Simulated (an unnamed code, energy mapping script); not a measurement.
**Spin model of CrTe in the NiAs structure from collinear orders**

Aim: the exchange couplings of CrTe in the NiAs structure from the energies of a few collinear orders, and the ordering temperature that they give.

Main program and level: unnamed code; PBE with 25 % exact exchange on Cr d, ortho-atomic projectors; plane waves, collinear spin, no spin–orbit coupling.

### 1. Set-up

The structure is hexagonal, space group P6_3/mmc (No. 194). The conventional cell has a = 4.211 Å, b = 4.211 Å, c = 6.458 Å, α = 90.00°, β = 90.00°, γ = 120.00°. Nearest to Cr lie 6 Te at 2.92 Å and 2 Cr at 3.23 Å. Nearest to Te lie 6 Cr at 2.92 Å. NiAs prototype, lattice guessed from radii. Farther neighbours and most contacts between anions are not listed.

Structure file:

```cif
data_structure
_symmetry_space_group_name_H-M 'P6_3/mmc'
_symmetry_Int_Tables_number 194
_cell_length_a 4.2106
_cell_length_b 4.2106
_cell_length_c 6.4576
_cell_angle_alpha 90.000
_cell_angle_beta 90.000
_cell_angle_gamma 120.000
_cell_volume 99.15
loop_
_atom_site_label
_atom_site_type_symbol
_atom_site_symmetry_multiplicity
_atom_site_Wyckoff_symbol
_atom_site_fract_x
_atom_site_fract_y
_atom_site_fract_z
_atom_site_occupancy
Cr1 Cr 2 a 0.00000 0.00000 0.00000 1
Te1 Te 2 c 0.33333 0.66667 0.25000 1
```

This cell was built for the study (NiAs prototype, lattice guessed from radii), not taken from an experiment; the compound need not form in this structure.

The cell was relaxed beforehand in the unnamed code under PBE with U = 2.8 eV on Cr d, ortho-atomic projectors, from parallel moments.

Exact exchange inside the open shell alone is meant to stand in for a hybrid functional at about the cost of a +U run; the other states stay uncorrected.

### 2. Order 1: parallel, cell A of 4 atoms

The parallel order is the zero of energy for this cell and mesh.

input.yaml

```yaml
crystal:
  lattice:
    - [4.210589766, 2.9552e-05, 0.0]
    - [-2.105320476, 3.646462927, 0.0]
    - [0.0, 0.0, 6.457606841]
  atoms:
    - { symbol: Cr, position: [0.0, 0.0, 0.0], spin: 3.0 }
    - { symbol: Cr, position: [0.0, 0.0, 0.5], spin: 3.0 }
    - { symbol: Te, position: [0.333333333, 0.666666667, 0.25] }
    - { symbol: Te, position: [0.666666667, 0.333333333, 0.75] }
magnetization:
  spin_polarized: true
kpoints:
  mp_grid: { grid: [7, 7, 4] }
hamiltonian:
  xc: pbe
  hubbard:
    sites: [{ species: Cr, l: d, exx: { coeff: 0.25 } }]
    projectors: ortho-atomic
scf:
  occupations: { method: fermi_dirac, width: 0.05 }
output:
  eigenvalues: true
```

Started as:

```
$ dft run input.yaml --threads 4 --pin off --max-ram 8192MiB --backend cpu --events-out ev --progress --plain --runs-dir out
```

Numbers of over 12 decimals in the logs are rounded to 6 here.

What it wrote:

```text
Engine: dft, aarch64-unknown-linux-gnu
Pseudopotentials: kind: paw
Pseudopotential: Cr, paw, valence charge 14, recommended cutoff 420 eV (normal), Cr.paw
Pseudopotential: Te, paw, valence charge 16, recommended cutoff 420 eV (normal), Te.paw
Functional definition: PBE
  parameter kappa = 0.804
  parameter beta = 0.066725
  exchange = pbe_x(kappa = kappa, mu = beta*pi^2/3)
  correlation = pbe_c(beta = beta)
Crystal: 4 atoms, lattice volume = 99.149 Å³
Basis set: ecut = 420 eV, 1923 PW (Γ)
Bands: 40, of which v1, the nominal top of the filled ones, is band 30 counted from 1 (29 counted from 0)
Symmetry: 24 space group operations
Space group: P63/mmc (ITA 194), of the structure as read, at distance tolerance 4.6e-5 Å
Magnetic group: BNS 194.263 (UNI 1493), of the structure as read, at distance tolerance 4.6e-5 Å
k-points: 24 of 196
Non-local potential: Cr, projectors of the file, l = 0: 3, l = 1: 2, l = 2: 3, l = 3: 1
Non-local potential: Te, projectors of the file, l = 0: 2, l = 1: 2, l = 2: 2, l = 3: 2
PAW form: soft (Blöchl's): semilocal exchange-correlation on the pseudo side does not see the compensation charge
PAW one-centre angular grid: Cr, 590 points (default); XC on 64 Gauss nodes
PAW one-centre angular grid: Te, 590 points (default); XC on 64 Gauss nodes
Initial density: superposition of atomic densities (chi_scale 0.1, normalization cell)
Starting moments: Σ|m| = 6 μB on 2 of 4 sites
Initial wavefunctions: pseudopotential atomic-orbital guess
Functional: x = pbe(κ = 0.804, μ = 0.219515), c = pbe(β = 0.066725)
SCF iter   1: F=—  HF=-20705.603607 eV  |F-HF|=—  |Δ(HF+E_count)|=         —  Δρ=5.07e-2 (↑3.46e-2 ↓5.07e-2)  dr2=7.82e0  dr2_m=4.20e-1  M=7.977 μB ∫|m|=8.138 μB  β_m=1.00  ethr=3.10e-3  ⟨swp⟩=6.5  Hψ=7445  notcnv=0
preconditioner: auto → Kerker (q_TF=auto, 2.509 Å⁻¹)  [metal: Δε(μ)=0.031 eV  Ē_g=7.719 eV  σ=0.050 eV  W_gap=0.15  n_scr=22 (ndim 8)  ℏωp=18.3 eV  f_vac=0.000  D(μ)=2.90/eV (n_scr^D=22)]
spin=Collinear: Kerker preconditioning applied to the charge; magnetization (m = ρ↑ − ρ↓) channel mixes plain (no charge-response kernel on spin).
SCF iter   2: F=—  HF=-20705.445193 eV  |F-HF|=—  |Δ(HF+E_count)|=   1.58e-1  Δρ=2.73e-2 (↑1.05e-2 ↓2.73e-2)  dr2=1.35e0  dr2_m=2.04e-1  M=8.000 μB ∫|m|=8.744 μB  β_m=1.00  ethr=3.10e-3  ⟨swp⟩=3.0  Hψ=3822  notcnv=0  defer=77
SCF iter   3: F=—  HF=-20705.348507 eV  |F-HF|=—  |Δ(HF+E_count)|=   9.67e-2  Δρ=1.33e-2 (↑1.33e-2 ↓9.70e-3)  dr2=1.54e-1  dr2_m=6.98e-2  M=8.000 μB ∫|m|=9.070 μB  β_m=1.00  ethr=2.25e-3  ⟨swp⟩=2.1  Hψ=2599  notcnv=0  defer=80
SCF iter   4: F=—  HF=-20705.438718 eV  |F-HF|=—  |Δ(HF+E_count)|=   9.02e-2  Δρ=2.80e-3 (↑2.80e-3 ↓2.09e-3)  dr2=1.88e-2  dr2_m=8.57e-4  M=8.000 μB ∫|m|=9.126 μB  β_m=1.00  ethr=2.56e-4  ⟨swp⟩=2.5  Hψ=3817  notcnv=0  defer=80
SCF iter   5: F=—  HF=-20705.584339 eV  |F-HF|=—  |Δ(HF+E_count)|=   1.46e-1  Δρ=3.92e-3 (↑3.92e-3 ↓1.32e-3)  dr2=1.41e-2  dr2_m=5.05e-3  M=8.000 μB ∫|m|=9.212 μB  β_m=1.00  ethr=3.13e-5  ⟨swp⟩=2.2  Hψ=3623  notcnv=0  defer=80
SCF iter   6: F=—  HF=-20705.636415 eV  |F-HF|=—  |Δ(HF+E_count)|=   5.21e-2  Δρ=1.48e-3 (↑1.48e-3 ↓5.97e-4)  dr2=3.98e-3  dr2_m=2.23e-4  M=8.000 μB ∫|m|=9.195 μB  β_m=0.30  ethr=2.35e-5  ⟨swp⟩=2.0  Hψ=2913  notcnv=0  defer=82
SCF iter   7: F=—  HF=-20705.676891 eV  |F-HF|=—  |Δ(HF+E_count)|=   4.05e-2  Δρ=4.89e-4 (↑4.24e-4 ↓4.89e-4)  dr2=4.66e-4  dr2_m=3.42e-5  M=8.000 μB ∫|m|=9.211 μB  β_m=1.00  ethr=6.64e-6  ⟨swp⟩=1.5  Hψ=1961  notcnv=0  defer=82
SCF iter   8: F=—  HF=-20705.699206 eV  |F-HF|=—  |Δ(HF+E_count)|=   2.23e-2  Δρ=1.73e-3 (↑1.73e-3 ↓5.42e-4)  dr2=6.31e-3  dr2_m=3.28e-4  M=8.000 μB ∫|m|=9.195 μB  β_m=0.30  ethr=7.76e-7  ⟨swp⟩=2.3  Hψ=3609  notcnv=0  defer=82
SCF iter   9: F=—  HF=-20705.707374 eV  |F-HF|=—  |Δ(HF+E_count)|=   8.17e-3  Δρ=5.08e-4 (↑5.08e-4 ↓2.25e-4)  dr2=9.03e-5  dr2_m=1.10e-4  M=8.000 μB ∫|m|=9.218 μB  β_m=1.00  ethr=7.76e-7  ⟨swp⟩=2.3  Hψ=3438  notcnv=0  defer=82
SCF iter  10: F=—  HF=-20705.712247 eV  |F-HF|=—  |Δ(HF+E_count)|=   4.87e-3  Δρ=4.12e-4 (↑4.12e-4 ↓8.04e-5)  dr2=2.52e-4  dr2_m=2.74e-5  M=8.000 μB ∫|m|=9.223 μB  β_m=1.00  ethr=1.50e-7  ⟨swp⟩=2.0  Hψ=3019  notcnv=0  defer=82
[...]
spin-set hold released at iteration 12 (settled: charge residual and site-moment steps within their bounds): the magnetisation degrees of freedom join the quasi-Newton model from the next iteration; the mixer history was flushed
SCF iter  13: F=—  HF=-20705.717174 eV  |F-HF|=—  |Δ(HF+E_count)|=   7.40e-4  Δρ=1.54e-4 (↑1.54e-4 ↓1.90e-5)  dr2=2.45e-5  dr2_m=6.07e-6  M=8.000 μB ∫|m|=9.224 μB  β_m=0.65  ethr=2.37e-9  ⟨swp⟩=2.4  Hψ=3331  notcnv=0  defer=82
SCF iter  14: F=—  HF=-20705.717917 eV  |F-HF|=—  |Δ(HF+E_count)|=   7.42e-4  Δρ=2.02e-4 (↑2.02e-4 ↓5.26e-5)  dr2=3.17e-5  dr2_m=6.99e-6  M=8.000 μB ∫|m|=9.224 μB  β_m=0.54  ethr=2.37e-9  ⟨swp⟩=3.0  Hψ=4677  notcnv=0  defer=82
SCF iter  15: F=—  HF=-20705.717907 eV  |F-HF|=—  |Δ(HF+E_count)|=   9.72e-6  Δρ=2.26e-5 (↑2.26e-5 ↓1.96e-5)  dr2=2.76e-6  dr2_m=7.82e-8  M=8.000 μB ∫|m|=9.226 μB  β_m=0.68  ethr=2.37e-9  ⟨swp⟩=2.5  Hψ=3472  notcnv=0  defer=82
SCF iter  16: F=—  HF=-20705.717906 eV  |F-HF|=—  |Δ(HF+E_count)|=   4.62e-7  Δρ=1.38e-5 (↑1.38e-5 ↓7.68e-6)  dr2=1.85e-7  dr2_m=3.66e-8  M=8.000 μB ∫|m|=9.225 μB  β_m=0.84  ethr=2.37e-9  ⟨swp⟩=2.0  Hψ=2323  notcnv=0  defer=82
SCF iter  17: F=-20705.717906 eV  HF=-20705.717907 eV  |F-HF|=5.30e-8  |Δ(HF+E_count)|=   1.10e-7  Δρ=8.96e-6 (↑8.96e-6 ↓2.80e-6)  dr2=9.17e-8  dr2_m=1.28e-8  M=8.000 μB ∫|m|=9.225 μB  ethr=1.67e-10  ⟨swp⟩=6.6  Hψ=5587  notcnv=0
SCF 1 converged in 17 iterations: F = -20705.717906 eV  dr2 = 9.17e-8
  greatest PAW one-centre occupation: 1.000 electrons in one spin orbital (limit 2), on the Cr atom at site 1 (counted from 0), in its partial waves of l = 0
Symmetry: 8 space group operations
k-points: 48 of 196
Initial density: read from a saved state, or passed on in memory by an earlier SCF of this step, an earlier step, the calling program or the single point that the run made first
Starting moments: Σ|m| = 6 μB on 2 of 4 sites; this step starts from the density that it was given
Initial wavefunctions: those read from a saved state, or passed on in memory by an earlier step or the calling program
iter 1 solved again at ethr=1.54e-10 eV; its pass at ethr=1.67e-6 eV (dr2=9.23e-8 eV) is discarded
SCF iter   1: F=—  HF=-20705.717907 eV  |F-HF|=—  |Δ(HF+E_count)|=         —  Δρ=9.02e-6 (↑9.02e-6 ↓2.80e-6)  dr2=9.26e-8  dr2_m=1.31e-8  M=8.000 μB ∫|m|=9.225 μB  ethr=1.54e-10  ⟨swp⟩=1.0  Hψ=17585  notcnv=0
preconditioner: auto → Kerker (q_TF=auto, 2.509 Å⁻¹)  [metal: Δε(μ)=0.025 eV  Ē_g=7.918 eV  σ=0.050 eV  W_gap=0.12  n_scr=22 (ndim 8)  ℏωp=18.3 eV  f_vac=0.012  D(μ)=1.73/eV (n_scr^D=8)]
spin=Collinear: Kerker preconditioning applied to the charge; magnetization (m = ρ↑ − ρ↓) channel mixes plain (no charge-response kernel on spin).
SCF iter   2: F=—  HF=-20705.717935 eV  |F-HF|=—  |Δ(HF+E_count)|=   2.88e-5  Δρ=2.77e-4 (↑2.77e-4 ↓7.01e-5)  dr2=1.48e-4  dr2_m=1.13e-5  M=8.000 μB ∫|m|=9.228 μB  ethr=1.67e-6  ⟨swp⟩=1.0  Hψ=12028  notcnv=0
SCF iter   3: F=—  HF=-20705.717906 eV  |F-HF|=—  |Δ(HF+E_count)|=   2.89e-5  Δρ=9.22e-6 (↑9.22e-6 ↓5.82e-6)  dr2=1.19e-7  dr2_m=1.71e-8  M=8.000 μB ∫|m|=9.225 μB  ethr=3.19e-7  ⟨swp⟩=1.0  Hψ=8064  notcnv=0
SCF iter   4: F=-20705.717907 eV  HF=-20705.717907 eV  |F-HF|=3.64e-11  |Δ(HF+E_count)|=   1.42e-7  Δρ=2.31e-7 (↑2.31e-7 ↓1.61e-7)  dr2=1.16e-10  dr2_m=7.83e-12  M=8.000 μB ∫|m|=9.225 μB  ethr=1.67e-10  ⟨swp⟩=1.0  Hψ=8064  notcnv=0
an SCF along what the orbitals of the run's state read of its open shells (or to have them read: on a GPU, or by another smearing), with 16 of the crystal's symmetry operations given up (48 k-points in place of 24), reached no lower state that the run goes on to. This is no proof of a minimum
SCF converged after 17 iterations
Magnetization: 8.0000 μB (34.0000 up, 26.0000 down)
Absolute magnetization: 9.2318 μB (∫|ρ↑−ρ↓|, with the PAW one-centre terms)
Spin contamination: 0.4422 ħ² per cell (⟨S²⟩ above its minimum at these occupations)
Per-site moments (μB) at R_I (Å): [(3.964147, 1.203764), (3.964147, 1.203764), (-0.244593, 1.203764), (-0.244593, 1.203764)]
Free energy (F): -20705.717906 eV
Harris-Foulkes:  -20705.717907 eV  (|F-HF|=5.30e-8)
Internal energy: -20705.703779 eV  (E = F + TS)
E sigma→0 (E₀):  -20705.710843 eV
Entropy (-TS):   -0.014127 eV (-3.532 meV/atom)
Fermi energy:    10.719195 eV
--- Per-component energies (eV) ---
  E_band       = -986.356800
  E_kinetic    = 1044.124788
  E_local      = -5788.782189  (includes V_loc(G=0)·N_el)
  E_nonlocal   = -447.133843
  E_hartree    = 3012.050486
  E_xc         = -523.398320
  E_vxc        = -558.404497  (∫ρ·V_xc dr)
  E_hubbard    = 9.430142  (on-site DFT+U / exact-exchange correction)
  E_vhub       = -3.188357  (the Hubbard potential's part of the band-sum identity)
  E_paw        = -11727.471509  (= ΣΔE_a)
  E_vpaw       = -1257.086995  (= ΣTr[D̂ρ^β])
  E_aug_tail   = 0.000375  (compensation charges beyond the density's cutoff)
  E_ewald      = -6284.523709
  E_smearing   = -0.014127  (= −TS)
  E_closure    = 0.000000  (closes the sum)
  Σ components = -20705.717906   (vs F -20705.717906, Δ=0.00e0)
--- On-site exact exchange (per corrected site; eV) ---
  site 0 (l=d): alpha=0.2500 dc=exchange radial=all-electron (raw norm 0.9999)  F^k = [17.4141, 7.5366, 4.6011, 0.0000]  J_bar=0.8670  alpha(F0-J_bar)=4.1368
           E_x^HF=-43.728518  E_dc=-62.588802  alpha(E_x^HF-E_dc)=4.715071
  site 1 (l=d): alpha=0.2500 dc=exchange radial=all-electron (raw norm 0.9999)  F^k = [17.4141, 7.5366, 4.6011, 0.0000]  J_bar=0.8670  alpha(F0-J_bar)=4.1368
           E_x^HF=-43.728518  E_dc=-62.588802  alpha(E_x^HF-E_dc)=4.715071
--- Band table (eV; the first three rows and the last of 48) ---
  k-point 0 ↑: bands = [... 26 lower, 8.4010, 8.4010, 9.3436, 9.3436, 9.7196, 9.8674, 9.8674, 10.5901, ... 6 higher]
  k-point 1 ↑: bands = [... 26 lower, 8.2007, 8.2007, 8.8035, 8.8035, 9.3812, 9.4744, 10.6033, 10.6033, ... 6 higher]
  k-point 2 ↑: bands = [... 26 lower, 8.4128, 8.4128, 8.4128, 8.4128, 8.8854, 8.8854, 11.4790, 11.4790, ... 6 higher]
  k-point 23 ↓: bands = [... 26 lower, 13.4464, 13.4464, 13.8827, 13.8827, 14.3549, 14.3549, 14.5743, 14.5743, ... 6 higher]
Occupation matrices written to <dir>
```

Run time: 40 s. Hardware: 4 threads of Arm Neoverse V1, shared host; peak memory 1.2 GiB.

In the SCF lines HF is the Harris–Foulkes energy and dr2 the Hartree energy of the density residual, in eV; the loop may stop once dr2 is under the threshold and the program's other checks hold. Hψ counts applications of the Hamiltonian.

Spin moment in the sphere by atom:

```
atom  spin moment in the sphere (μB)
 Cr1                            3.96
 Cr2                            3.96
 Te3                           -0.24
 Te4                           -0.24
```

The run ends ferromagnetic.

### 3. Compensated +− start in cell A (4 atoms)

This order reverses 2 of the 2 neighbours at 3.23 Å and 0 of the 6 neighbours at 4.21 Å, counted for an average magnetic atom.

input.yaml: that of step 2 with these lines changed.

```diff
@@ -7,3 +7,3 @@
     - { symbol: Cr, position: [0.0, 0.0, 0.0], spin: 3.0 }
-    - { symbol: Cr, position: [0.0, 0.0, 0.5], spin: 3.0 }
+    - { symbol: Cr, position: [0.0, 0.0, 0.5], spin: -3.0 }
     - { symbol: Te, position: [0.333333333, 0.666666667, 0.25] }
```

What it wrote:

```text
[...]
Crystal: 4 atoms, lattice volume = 99.149 Å³
Basis set: ecut = 420 eV, 1923 PW (Γ)
Bands: 40, of which v1, the nominal top of the filled ones, is band 30 counted from 1 (29 counted from 0)
Symmetry: 12 space group operations
[...]
k-points: 28 of 196
[...]
Starting moments: Σ|m| = 6 μB on 2 of 4 sites
Starting magnetic order: altermagnet, g-wave, bulk spin-momentum locking; spin-degenerate planes through Γ normal to [0 0 1], [1 -1 0], [1 2 0], [2 1 0] of the run's lattice
[...]
SCF iter   1: F=—  HF=-20705.329870 eV  |F-HF|=—  |Δ(HF+E_count)|=         —  Δρ=4.48e-2 (↑4.48e-2 ↓4.48e-2)  dr2=8.87e0  dr2_m=3.34e-1  M=0.000 μB ∫|m|=7.498 μB  β_m=1.00  ethr=3.10e-3  ⟨swp⟩=6.0  Hψ=8880  notcnv=0  defer=14
[...]
SCF iter   5: F=—  HF=-20705.088607 eV  |F-HF|=—  |Δ(HF+E_count)|=   1.43e-1  Δρ=2.76e-3 (↑2.74e-3 ↓2.76e-3)  dr2=1.64e-2  dr2_m=3.49e-3  M=-0.000 μB ∫|m|=8.718 μB  β_m=0.30  ethr=7.97e-6  ⟨swp⟩=2.0  Hψ=4656  notcnv=0  defer=126
[...]
spin-set hold released at iteration 5 (site moments contracting): the magnetisation degrees of freedom join the quasi-Newton model from the next iteration; the mixer history was flushed
SCF iter   6: F=—  HF=-20705.162488 eV  |F-HF|=—  |Δ(HF+E_count)|=   7.39e-2  Δρ=2.47e-3 (↑2.46e-3 ↓2.47e-3)  dr2=1.44e-2  dr2_m=2.83e-3  M=0.000 μB ∫|m|=8.733 μB  β_m=0.65  ethr=7.97e-6  ⟨swp⟩=1.1  Hψ=2250  notcnv=0  defer=126
[...]
SCF iter  16: F=-20705.229788 eV  HF=-20705.229788 eV  |F-HF|=3.18e-9  |Δ(HF+E_count)|=   1.02e-7  Δρ=1.16e-6 (↑5.46e-7 ↓1.16e-6)  dr2=3.40e-9  dr2_m=2.95e-10  M=0.000 μB ∫|m|=8.740 μB  ethr=2.13e-11  ⟨swp⟩=1.1  Hψ=6323  notcnv=0
SCF 1 converged in 16 iterations: F = -20705.229788 eV  dr2 = 3.40e-9
[...]
Symmetry: 2 space group operations
k-points: 99 of 196
[...]
SCF 2 converged in 7 iterations: F = -20705.301661 eV  dr2 = 3.15e-8
[...]
SCF 3 converged in 2 iterations: F = -20705.301661 eV  dr2 = 1.09e-8
[...]
SCF 4 converged in 8 iterations: F = -20705.301832 eV  dr2 = 6.53e-9
[...]
SCF converged after 2 iterations
Stability not told: the SCF's own minimisation came to no verdict on its close; the lowest value that the minimisation read is 1.8e-2 (residual 1.7e-3): no lower mode is shown, and none is ruled out
Magnetization: -0.0000 μB (30.0000 up, 30.0000 down)
Absolute magnetization: 8.3351 μB (∫|ρ↑−ρ↓|, with the PAW one-centre terms)
[...]
Per-site moments (μB) at R_I (Å): [(3.781662, 1.203764), (-3.781670, 1.203764), (1.8489892655749036e-6, 1.203764), (1.8489892653658654e-6, 1.203764)]
Free energy (F): -20705.301661 eV
[...]
Internal energy: -20705.289370 eV  (E = F + TS)
E sigma→0 (E₀):  -20705.295516 eV
Entropy (-TS):   -0.012291 eV (-3.073 meV/atom)
Fermi energy:    10.884229 eV
[...]
--- On-site exact exchange (per corrected site; eV) ---
[...]
E_x^HF=-42.155821  E_dc=-60.157757  alpha(E_x^HF-E_dc)=4.500484
[...]
E_x^HF=-42.155941  E_dc=-60.157961  alpha(E_x^HF-E_dc)=4.500505
--- Band table (eV; the first three rows and the last of 198) ---
  k-point 0 ↑: bands = [... 26 lower, 9.8545, 9.9389, 10.3812, 10.5671, 11.0532, 13.0136, 13.2815, 13.3990, ... 6 higher]
  k-point 1 ↑: bands = [... 26 lower, 9.4700, 9.4820, 9.5241, 10.8758, 11.4593, 12.8157, 13.3399, 13.3492, ... 6 higher]
  k-point 2 ↑: bands = [... 26 lower, 8.6878, 9.1211, 9.2739, 11.2064, 11.8207, 12.6176, 13.1831, 13.2545, ... 6 higher]
  k-point 98 ↓: bands = [... 26 lower, 8.2233, 8.4711, 8.7968, 10.7561, 11.0627, 12.8440, 13.4510, 13.7214, ... 6 higher]
Occupation matrices written to <dir>
```

It took 4.9 min on 4 threads; peak memory 2.1 GiB; 19 min of CPU time.

(Continued in part 2 of 2.)

[Logs and program files are shortened in this print: banners, set-up blocks, solver, clock and traceback lines can be left out without a mark of their own.]

[Logs are printed without paths, hosts, clocks, repeated set-up lines and the standing remarks that a program may print on its own settings, such as how far it seeks lower states.]

[Hosts, paths, dates, database ids (printed as entryN), source tags and the programs' standing remarks are cut or masked in the printed files.]

[Where a cell is said to come from a database of computed structures, the database is the Materials Project.]
